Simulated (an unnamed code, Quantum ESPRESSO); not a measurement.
# 1T-ZrSSe, 1 layer: the energy at a withheld member of a series

Method. Quantum ESPRESSO 7.5, PBE, GBRV ultrasoft. Cell and atoms are first relaxed; each strained cell is then held and the atoms relax in it. A periodic run with 15 Å of vacuum in the starting cell and a dipole correction gives the vacuum levels, and bands follow along a path. The series steps biaxial strain. Energies count from the lowest.

| biaxial strain | energy (eV) |
| --- | --- |
| -4 % | 0.1102 |
| -3 % | 0.0607 |
| -2 % | 0.0264 |
| -1 % | 0.0065 |
| 0 % | 0.0000 |
| 1 % | 0.0061 |
| 2 % | 0.0241 |
| 3 % | 0.0532 |

**Question.** What is the energy at 4 %?

By hand: The rows at 2 % and 3 % give a slope of (0.0532 − (0.0241))/(3 − (2)) = 0.0291, so a straight line gives 0.0823 eV. A parabola through these and the row at 1 % gives 0.0934 eV.

**The withheld run.** 0.0926 eV. The line misses by −0.0103 and the parabola by +0.0008 eV. The parabola does better.

Caveats: Semilocal gaps are too small; the 1×1 cell can't ripple over many cells under compression as a free sheet would. No spin-orbit coupling.

Wall times in the study that this comes from, which may hold more runs than are used here (PBE, ZrSeS, 3 atoms), all on 4 MPI ranks of Arm Neoverse V1, shared host:

| program | run | k-mesh | cutoff | runs | wall time |
| --- | --- | --- | --- | --- | --- |
| Quantum ESPRESSO's pw.x | relaxation of atoms | 12×12×1 | 50 Ry | 9 | 28 s to 2.6 min each |
| Quantum ESPRESSO's pw.x | SCF | 12×12×1 | 40 Ry | 9 | 52 to 69 s each |
| Quantum ESPRESSO's pp.x | post-processing | – | – | 9 | 1.2 to 1.4 s each |
| Quantum ESPRESSO's pw.x | bands at fixed density | – | 40 Ry | 9 | 25 to 28 s each |

Each time is that of one step. Some steps read the files of earlier runs, which need not all be listed here.
